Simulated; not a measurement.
# How the conductance of NiSi2/CaF2/NiSi2 changes with thickness, part 3 of 6

Aim: the conductance of NiSi2/CaF2/NiSi2 junctions as the barrier thickens. Both electrodes are NiSi2 fluorite(111); the barrier is CaF2 fluorite(111) (whole trilayers). In the first transport cell, after relaxation, the nearest pair of electrode and barrier is Si–F at 2.84 Å, along the normal, too long for a bond, at the lower face and Si–F at 2.84 Å, along the normal, too long for a bond, at the upper one. A gap without bonds adds to the barrier. All share a net of side 3.84 Å, which strains the lower electrode by +0.0 % and the barrier by -1.4 %, against typed lattice constants near PBE's. The first steps treat the bulk electrodes alone.

PBE DFT, plane waves, PAW files (the session's first sound run).

So far. Step 3 (Relaxation): The largest force component on a free atom ends at 0.028 eV/Å. The work functions of the outer faces are 4.74 and 4.74 eV.

### 4. The open system: T(E)

This step: PBE DFT, plane waves, PAW files; ballistic transmission by layer matching between semi-infinite leads.

System of this step: NiSi2/CaF2/NiSi2. The cell holds 59 atoms: 34 Si, 16 Ni, 6 F and 3 Ca. Its edges and angles: a = 3.840 Å, b = 3.840 Å, c = 78.023 Å, α = 90.0°, β = 90.0°, γ = 120.0°. Regions: left electrode, 25 atoms (17 Si and 8 Ni); barrier, 9 atoms (6 F and 3 Ca); right electrode, 25 atoms (17 Si and 8 Ni). Vacuum lies along c.

The relaxed core is set between ideal electrode layers (this cell holds 9 atomic planes between the electrodes; where that differs from the relaxed slab, whole periods were copied in or cut out without a new relaxation), which the solver continues as semi-infinite leads. A wide energy window on a coarse mesh (12×12) shows where the Fermi level lies against the barrier's bands; the projected density of states shows how far the metals' states reach in.

input.yaml

```yaml
crystal:
  lattice:
    - [3.84, 0.0, 0.0]
    - [-1.92, 3.3255375505, 0.0]
    - [0.0, 0.0, 78.0231541182]
  atoms:
    - { symbol: Si, position: [0.0, 0.0, 0.0897169575] }
    - { symbol: Si, position: [0.66666667, 0.33333333, 0.1097330321] }
    - { symbol: Ni, position: [0.0, 0.0, 0.1199929944] }
    - { symbol: Si, position: [0.33333333, 0.66666667, 0.1302529567] }
    - { symbol: Si, position: [0.0, 0.0, 0.1502690314] }
    - { symbol: Ni, position: [0.33333333, 0.66666667, 0.1605289937] }
    - { symbol: Si, position: [0.66666667, 0.33333333, 0.170788956] }
    - { symbol: Si, position: [0.33333333, 0.66666667, 0.1908050306] }
    - { symbol: Ni, position: [0.66666667, 0.33333333, 0.2010649929] }
    - { symbol: Si, position: [0.0, 0.0, 0.2113249552] }
    - { symbol: Si, position: [0.66666667, 0.33333333, 0.2313410298] }
    - { symbol: Ni, position: [0.0, 0.0, 0.2416009922] }
    - { symbol: Si, position: [0.33333333, 0.66666667, 0.2518609545] }
    - { symbol: Si, position: [0.0, 0.0, 0.2718770291] }
    - { symbol: Ni, position: [0.33333333, 0.66666667, 0.2821369914] }
    - { symbol: Si, position: [0.66666667, 0.33333333, 0.2923969537] }
    - { symbol: Si, position: [0.33333333, 0.66666667, 0.3124130283] }
    - { symbol: Ni, position: [0.66666667, 0.33333333, 0.3226729906] }
    - { symbol: Si, position: [0.0, 0.0, 0.332932953] }
    - { symbol: Si, position: [0.66666667, 0.33333333, 0.3529490276] }
    - { symbol: Ni, position: [0.0, 0.0, 0.3632089899] }
    - { symbol: Si, position: [0.33333333, 0.66666667, 0.3734689522] }
    - { symbol: Si, position: [0.0, 0.0, 0.3934850268] }
    - { symbol: Ni, position: [0.33333333, 0.66666667, 0.4037449891] }
    - { symbol: Si, position: [0.66666667, 0.33333333, 0.4119239765] }
    - { symbol: F, position: [0.66666667, 0.33333333, 0.4483617472] }
    - { symbol: Ca, position: [0.0, 0.0, 0.4587447557] }
    - { symbol: F, position: [0.33333333, 0.66666667, 0.4692651978] }
    - { symbol: F, position: [0.0, 0.0, 0.489519699] }
    - { symbol: Ca, position: [0.33333333, 0.66666667, 0.4999996251] }
    - { symbol: F, position: [0.66666667, 0.33333333, 0.5104805759] }
    - { symbol: F, position: [0.33333333, 0.66666667, 0.5307344121] }
    - { symbol: Ca, position: [0.66666667, 0.33333333, 0.5412555747] }
    - { symbol: F, position: [0.0, 0.0, 0.551637921] }
    - { symbol: Si, position: [0.0, 0.0, 0.5880759864] }
    - { symbol: Ni, position: [0.33333333, 0.66666667, 0.5962550109] }
    - { symbol: Si, position: [0.66666667, 0.33333333, 0.6065149732] }
    - { symbol: Si, position: [0.33333333, 0.66666667, 0.6265310478] }
    - { symbol: Ni, position: [0.66666667, 0.33333333, 0.6367910101] }
    - { symbol: Si, position: [0.0, 0.0, 0.6470509724] }
    - { symbol: Si, position: [0.66666667, 0.33333333, 0.667067047] }
    - { symbol: Ni, position: [0.0, 0.0, 0.6773270094] }
    - { symbol: Si, position: [0.33333333, 0.66666667, 0.6875869717] }
    - { symbol: Si, position: [0.0, 0.0, 0.7076030463] }
    - { symbol: Ni, position: [0.33333333, 0.66666667, 0.7178630086] }
    - { symbol: Si, position: [0.66666667, 0.33333333, 0.7281229709] }
    - { symbol: Si, position: [0.33333333, 0.66666667, 0.7481390455] }
    - { symbol: Ni, position: [0.66666667, 0.33333333, 0.7583990078] }
    - { symbol: Si, position: [0.0, 0.0, 0.7686589702] }
    - { symbol: Si, position: [0.66666667, 0.33333333, 0.7886750448] }
    - { symbol: Ni, position: [0.0, 0.0, 0.7989350071] }
    - { symbol: Si, position: [0.33333333, 0.66666667, 0.8091949694] }
    - { symbol: Si, position: [0.0, 0.0, 0.829211044] }
    - { symbol: Ni, position: [0.33333333, 0.66666667, 0.8394710063] }
    - { symbol: Si, position: [0.66666667, 0.33333333, 0.8497309686] }
    - { symbol: Si, position: [0.33333333, 0.66666667, 0.8697470433] }
    - { symbol: Ni, position: [0.66666667, 0.33333333, 0.8800070056] }
    - { symbol: Si, position: [0.0, 0.0, 0.8902669679] }
    - { symbol: Si, position: [0.66666667, 0.33333333, 0.9102830425] }
kpoints:
  mp_grid: { grid: [8, 8, 1] }
scf:
  occupations: { method: fermi_dirac, width: 0.1 }
  max_iter: 150
hamiltonian:
  xc: pbe
output:
  transmission:
    kmesh: [12, 12]
    e_range: [-2.5, 2.5]
    de: 0.1
    leads: [[10, 13], [45, 48]]
  dos: { projected: true, e_range: [-6, 5], de: 0.05 }
  write_potential: true
  write_density: true
  volumetric_format: npy
  elf: true
```

The run is started by

```
dft run input.yaml --threads 8 --pin off --max-ram 24576MiB --backend cpu --events-out ev --progress --plain --runs-dir out
```

Numbers of over 12 decimals in the logs are rounded to 6 here.

The program printed:

```text
Warning: the atoms were moved onto the symmetric positions of the space group found under crystal.symmetry.tolerance 1.0e-5 (fractional; no operation is sought that the atoms, as they stand in a round, miss by more than twice it, and no atom is moved by as much as it), and the run uses the moved positions. Before a round's move an operation carried an atom to 5.71e-5 Å from where it should land, the largest such dist [...]
[...]
Crystal: 59 atoms, lattice volume = 996.361 Å³
Basis set: ecut = 420 eV, 19377 PW (Γ)
Bands: 307, of which v1, the nominal top of the filled ones, is band 248 counted from 1 (247 counted from 0)
Symmetry: 12 space group operations
[...]
k-points: 10 of 64
[...]
SCF iter   1: F=—  HF=-125385.226813 eV  |F-HF|=—  |Δ(HF+E_count)|=         —  Δρ=1.08e-2  dr2=9.81e0  ethr=1.77e-3  ⟨swp⟩=10.0  Hψ=16485  notcnv=0  defer=136
[...]
SCF iter  10: F=-125385.068652 eV  HF=-125385.068652 eV  |F-HF|=2.01e-9  |Δ(HF+E_count)|=   4.20e-8  Δρ=1.08e-6  dr2=2.02e-8  ethr=2.02e-11  ⟨swp⟩=17.9  Hψ=17949  notcnv=0
SCF 1 converged in 10 iterations: F = -125385.068652 eV  dr2 = 2.02e-8
[...]
transmission: 156 of 1482 steps passed
transmission: 302 of 1482 steps passed
[...]
transmission: 1482 of 1482 steps passed
WARN: The output density's exchange-correlation potential varies sharply where the density is thin. Do not read a vacuum level from v_tot or v_xc, or from such a field of the output density. On a cell that repeats whose density bears no net charge and no dipole along the vacuum's axis use v_es (v_loc + v_h of the components); under efield.dipole_correction with no amplitude use v_es + v_field, which holds any externa [...]
SCF converged after 10 iterations
Free energy (F): -125385.068652 eV
[...]
Internal energy: -125384.566959 eV  (E = F + TS)
E sigma→0 (E₀):  -125384.817806 eV
Entropy (-TS):   -0.501693 eV (-8.503 meV/atom)
Fermi energy:    8.639085 eV
[...]
--- Band table (eV; the first three rows and the last of 10) ---
  k-point 0: bands = [... 244 lower, 9.6833, 9.6839, 9.8056, 9.8056, 9.8056, 9.8056, 9.9796, 9.9804, ... 55 higher]
  k-point 1: bands = [... 244 lower, 9.3174, 9.3174, 9.3440, 9.3441, 9.4384, 9.4388, 9.4866, 9.4868, ... 55 higher]
  k-point 2: bands = [... 244 lower, 8.3684, 8.3684, 8.5535, 8.5535, 8.6492, 8.6492, 8.7619, 8.7619, ... 55 higher]
  k-point 9: bands = [... 244 lower, 7.3210, 7.3210, 7.4903, 7.4904, 8.0485, 8.0485, 8.5556, 8.5557, ... 55 higher]
--- Transmission ---
  basis      : 109 plane waves across, 78 finite elements along
  points     : 19, standing for a mesh of 12 x 12
  energies   : 51 from -2.500000 to 2.500000 eV about the Fermi level, 0.100000 eV apart; the leads are filled to 0.000000 eV, and channels, transmission and decay are at 0.000000 eV
  crystal 0  : Si2Ni1, at the sites [10, 13], period 3.1627 Å, over 25.30 Å; its Hamiltonian steps by up to 12.0 meV
    offset         : up to 0.0000 Å between an atom of the period and one for which it stands
    channels       : 1.159722e0 a spin
    conductance    : none, the energies end too early or step too widely for 300 K: set another output.transmission.e_range or a lower de, or, where they end at an eighth of basis.ecutwfc, a higher one
    slowest decay  : 0.0778 /Å at (0.2500, 0.1667)
[...]
channels       : 1.159722e0 a spin
[...]
slowest decay  : 0.0778 /Å at (0.2500, 0.1667)
  junction   : crystal 0 to crystal 1, 20.43 to 57.59 Å
    transmission   : 5.128256e-7 a spin
[...]
```

Run time: 3.3 min. Hardware: 8 threads of Arm Neoverse V2, shared host; peak memory 13 GiB; 23 min of CPU time.

Numbers from this step:

| Item | Value |
| --- | --- |
| free energy | -125385.0687 eV |
| Fermi energy | 8.639 eV |
| level to which the leads are filled | 0 eV from the Fermi level |
| transmission at the Fermi level (a spin, zone mean) | 5.13e-7 |
| channels of the lower lead | 1.160 |
| channels of the upper lead | 1.160 |
| potential step in the lower lead | 12 meV |
| potential step in the upper lead | 12 meV |

One spin. The transmission, zone mean by energy, zero at the Fermi level:

```
energy (eV)  transmission, zone mean
      -2.50                   8.3e-8
      -2.40                   7.8e-8
      -2.20                   7.7e-8
      -2.10                   7.7e-8
      -2.00                   7.9e-8
      -1.80                   8.8e-8
      -1.70                   1.1e-7
      -1.60                   1.3e-7
      -1.40                   1.8e-7
      -1.30                   1.5e-7
      -1.10                   2.0e-7
      -1.00                   2.5e-7
      -0.90                   1.6e-7
      -0.70                   1.7e-7
      -0.60                   2.6e-7
      -0.50                   1.7e-7
      -0.30                   2.1e-7
      -0.20                   2.9e-7
      -0.10                   3.6e-7
       0.00                   5.1e-7
       0.10                   4.3e-7
       0.20                   6.5e-7
       0.30                   8.0e-7
       0.50                   2.0e-6
       0.60                   1.4e-5
       0.70                   4.0e-6
       0.90                   2.9e-6
       1.00                   3.3e-6
       1.10                   5.6e-6
       1.30                   1.2e-5
       1.40                   2.5e-5
       1.60                   6.4e-5
       1.70                   1.0e-5
       1.80                   6.7e-6
       2.00                   2.9e-5
       2.10                   7.4e-4
       2.20                   1.4e-4
       2.40                   2.6e-4
       2.50                   3.9e-4
```

One spin. The open channels, zone mean, lower lead = upper lead by energy, zero at the Fermi level:

```
energy (eV)  open channels, zone mean, lower lead = upper lead
      -2.50                                               1.67
      -2.40                                               1.67
      -2.20                                               1.80
      -2.10                                               1.80
      -2.00                                               1.80
      -1.80                                               1.88
      -1.70                                               1.84
      -1.60                                               1.72
      -1.40                                               1.49
      -1.30                                               1.31
      -1.10                                               1.10
      -1.00                                               1.02
      -0.90                                               1.02
      -0.70                                              0.896
      -0.60                                              0.854
      -0.50                                              0.688
      -0.30                                              0.701
      -0.20                                              0.993
      -0.10                                               1.12
       0.00                                               1.16
       0.10                                               1.12
       0.20                                               1.24
       0.30                                               1.41
       0.50                                               1.58
       0.60                                               1.67
       0.70                                               1.76
       0.90                                               1.92
       1.00                                               1.97
       1.10                                               2.05
       1.30                                               1.55
       1.40                                               1.55
       1.60                                               1.03
       1.70                                              0.688
       1.80                                              0.674
       2.00                                               1.49
       2.10                                               2.58
       2.20                                               2.79
       2.40                                               2.93
       2.50                                               2.91
```

Transmission over k1 and k2. At 0.0000 eV from the Fermi level; zeros and values more than six decades under the largest are shown at that floor.

log10 of the mean of each cell; the least values stand at a floor. Values, 12 rows by 12 columns:
```
 -8.7  -8.0  -8.0 -11.2 -11.2  -8.0  -8.0  -8.7  -8.6 -11.2 -11.2  -8.6
 -9.1  -8.0  -7.4  -7.5  -7.6  -7.5  -7.4  -8.0  -9.1 -11.2 -11.2 -11.2
-11.2 -11.2  -7.5  -6.6  -6.6  -6.6  -6.6  -7.5 -11.2 -11.2 -11.2 -11.2
 -9.1 -11.2  -7.6  -6.6  -5.8  -5.2  -5.8  -6.6  -7.6 -11.2  -9.1  -8.6
 -8.7  -8.0  -7.5  -6.6  -5.2  -5.5  -5.5  -5.2  -6.6  -7.5  -8.0  -8.7
 -9.8  -8.0  -7.4  -6.6  -5.8  -5.5 -11.2  -5.5  -5.8  -6.6  -7.4  -8.0
 -8.7  -8.7  -8.0  -7.5  -6.6  -5.2  -5.5  -5.5  -5.2  -6.6  -7.5  -8.0
 -9.1  -8.6  -9.1 -11.2  -7.6  -6.6  -5.8  -5.2  -5.8  -6.6  -7.6 -11.2
-11.2 -11.2 -11.2 -11.2 -11.2  -7.5  -6.6  -6.6  -6.6  -6.6  -7.5 -11.2
 -9.1 -11.2 -11.2 -11.2  -9.1  -8.0  -7.4  -7.5  -7.6  -7.5  -7.4  -8.0
 -8.7  -8.6 -11.2 -11.2  -8.6  -8.7  -8.0  -8.0 -11.2 -11.2  -8.0  -8.0
 -9.8  -8.7  -9.1 -11.2  -9.1  -8.7  -9.8  -8.7  -9.1 -11.2  -9.1  -8.7
```
Columns: k1 (b1) from -0.5 to 0.417; rows upwards: k2 (b2) from -0.5 to 0.417.

Open channels of the lower lead over k1 and k2. At 0.0000 eV from the Fermi level.

Ten even steps from '_' (0.00) to '@' (3.00):
```
------____--------____--
------**--**------______
____**@@****@@**________
--__--**@@--@@**--__----
----****--****--****----
------@@@@******@@@@----
------****--****--****--
------__--**@@--@@**--__
__________**@@****@@**__
--______------**--**----
----____--------____----
------__----------__----
```
Columns: k1 (b1) from -0.5 to 0.417; rows upwards: k2 (b2) from -0.5 to 0.417.

Projected DOS an atom over height of the atomic layer and energy from the Fermi level. Layers: Si Si Ni Si Si Ni Si Si Ni Si Si Ni Si Si Ni Si Si Ni Si Si Ni Si Si Ni Si F Ca F F Ca F F Ca F Si Ni Si Si Ni Si Si Ni Si Si Ni Si Si Ni Si Si Ni Si Si Ni Si Si Ni Si Si; projections on atoms miss part of the total, and the computed bands can run out at the top of the range; a column is the mean of 4 neighbouring layers, the last of those left over.

Values in states/eV, 22 rows by 15 columns, each cell a mean:
```
0.25 0.20 0.18 0.21 0.20 0.17 0.10 0.03 0.12 0.20 0.21 0.19 0.21 0.19 0.26
0.36 0.30 0.28 0.31 0.32 0.31 0.18 0.08 0.22 0.35 0.33 0.26 0.32 0.30 0.38
0.41 0.37 0.34 0.37 0.36 0.34 0.19 0.10 0.24 0.38 0.37 0.33 0.37 0.35 0.44
0.42 0.41 0.31 0.42 0.40 0.35 0.17 0.03 0.22 0.43 0.39 0.34 0.37 0.38 0.45
0.45 0.45 0.37 0.39 0.43 0.37 0.15 0.00 0.20 0.44 0.41 0.36 0.43 0.42 0.46
0.45 0.50 0.52 0.57 0.55 0.44 0.15 0.00 0.22 0.49 0.56 0.53 0.56 0.49 0.43
0.46 0.30 0.24 0.25 0.26 0.28 0.13 0.00 0.17 0.31 0.25 0.23 0.26 0.36 0.46
0.46 0.36 0.32 0.37 0.37 0.29 0.12 0.00 0.17 0.32 0.38 0.32 0.36 0.38 0.45
0.34 0.41 0.40 0.45 0.43 0.37 0.17 0.00 0.26 0.39 0.43 0.42 0.43 0.39 0.32
0.37 0.33 0.33 0.30 0.33 0.38 0.18 0.00 0.29 0.36 0.32 0.31 0.32 0.34 0.37
0.27 0.18 0.24 0.23 0.20 0.16 0.07 0.00 0.11 0.16 0.21 0.25 0.22 0.18 0.30
0.29 0.18 0.18 0.19 0.18 0.17 0.07 0.00 0.12 0.17 0.18 0.18 0.19 0.19 0.32
0.62 0.38 0.31 0.30 0.32 0.47 0.21 0.00 0.39 0.37 0.32 0.30 0.32 0.39 0.71
0.77 0.46 0.55 0.49 0.46 0.57 0.17 0.00 0.39 0.44 0.47 0.56 0.47 0.46 0.91
0.70 0.60 0.89 0.63 0.65 0.86 0.12 0.00 0.53 0.55 0.65 0.89 0.64 0.59 0.81
0.87 0.74 1.22 0.73 0.72 1.81 0.10 0.00 1.24 0.74 0.71 1.21 0.74 0.74 1.07
1.51 1.57 2.94 1.56 1.55 2.67 0.15 0.00 1.26 1.61 1.55 2.92 1.58 1.58 1.92
0.79 0.77 1.21 0.76 0.79 1.13 0.13 0.00 0.60 0.72 0.78 1.23 0.74 0.77 0.97
0.70 0.67 0.92 0.67 0.67 0.81 0.10 0.01 0.37 0.65 0.66 0.91 0.68 0.68 0.78
0.69 1.11 1.41 1.12 1.10 1.28 2.16 2.32 1.51 1.15 1.11 1.42 1.10 1.11 0.67
0.38 0.58 0.65 0.55 0.59 0.57 1.31 1.66 1.20 0.58 0.59 0.62 0.59 0.57 0.34
0.27 0.34 0.34 0.38 0.36 0.32 1.18 1.52 0.64 0.36 0.36 0.37 0.34 0.35 0.25
```
Columns: height of the atomic layer (Å) from 8.77 to 69.7 (not evenly spaced); rows upwards: energy from the Fermi level (eV) from -6 to 5.

Electrostatic potential energy in the ca plane at fractional y = 0.000, with atoms of Si and Ni and Ca and F within 0.2 Å of it. With pseudopotentials it is smooth inside the atoms' cores, unlike the true potential.

Ten even steps from '0' (-47 eV) to '9' (12 eV), each cell a mean:
```
23899999999952279986100489999998400168710038
78999999999997899998544789999999743589863479
99999999999999999999888899999999988899988899
99889999999889999999999988999988999999999999
98889999998889999999999888898888899998889988
98889999998889999999999888899888999999889988
99999999999999999999999999999999999999999999
99999999999999999998767899999999876789987789
36999999999974489997312689999998621378831148
12899999999941269985000379999998400058610027
```
Columns run along c (16.0 Å, from fractional 0.49 to 0.69 of the cell; values clipped at the 3rd and 97th percentile), rows up along a (3.8 Å). Atoms in or near the plane, at fractional coordinates: F at (0.55, 0.00), Si at (0.59, 0.00), Si at (0.65, 0.00), Ni at (0.68, 0.00).

Valence density in the ca plane at fractional y = 0.000, with atoms of Si and Ni and Ca and F within 0.2 Å of it. It is the smooth field of the valence electrons, not physical close to the nuclei.

Ten steps, logarithmic in the rise over the least value, from '0' (0 e/Å³) to '9' (12 e/Å³), each cell a mean:
```
63247974100000013798521122122210000122212334
31124542100000002455310122332211001123322223
10011211000000001121100012232221111222222222
11000011111001111100000011223322222222221122
11100011221111122100000001223332223333211112
11000011111111111100000001223332222332221112
10001111110000111111000012222222112222222222
21013331000000001233200122332211111122322222
52136763100000012577411122222210000122222323
63258984100000013799621122112210000122112334
```
Columns run along c (16.0 Å, from fractional 0.47 to 0.67 of the cell), rows up along a (3.8 Å). Atoms in or near the plane, at fractional coordinates: F at (0.49, 0.00), F at (0.55, 0.00), Si at (0.59, 0.00), Si at (0.65, 0.00).

ELF in the ca plane at fractional y = 0.000, with atoms of Si and Ni and Ca and F within 0.2 Å of it. It is the smooth field of the valence electrons, not physical close to the nuclei.

Ten even steps from '0' (0.00) to '9' (0.85), each cell a mean:
```
33477235532773335410000003999981498897200000
76676322223675677532100000489840178973000000
77655543345556776555420000012100014310000000
44444566665434444577741012100012000000001001
33333567765333334578851024310134200000011001
33334566665433344578851013310123100000011001
66545554455445665566630001000000001100000000
87665422224566787543210000157510047741000000
53476224423674356421000002799971389996100000
34477236632773424310000004998982497697300000
```
Columns run along c (16.0 Å, from fractional 0.33 to 0.53 of the cell), rows up along a (3.8 Å). Atoms in or near the plane, at fractional coordinates: Si at (0.33, 0.00), Ni at (0.36, 0.00), Si at (0.39, 0.00), Ca at (0.46, 0.00), F at (0.49, 0.00).

At the Fermi level the transmission is 5.1e-7, as a zone mean for one spin on this coarse mesh. At the Fermi level the layers of this cell's barrier hold from 4.3e-5 to 0.022 states an eV and atom. In the worse lead the potential repeats within 12 meV, which the program lets pass.

[end of part 3 of 6]

[Logs are printed without paths, hosts, clocks, repeated set-up lines and the standing remarks that a program may print on its own settings, such as how far it seeks lower states.]

[Hosts, paths, dates, database ids (printed as entryN), source tags and the programs' standing remarks are cut or masked in the printed files.]
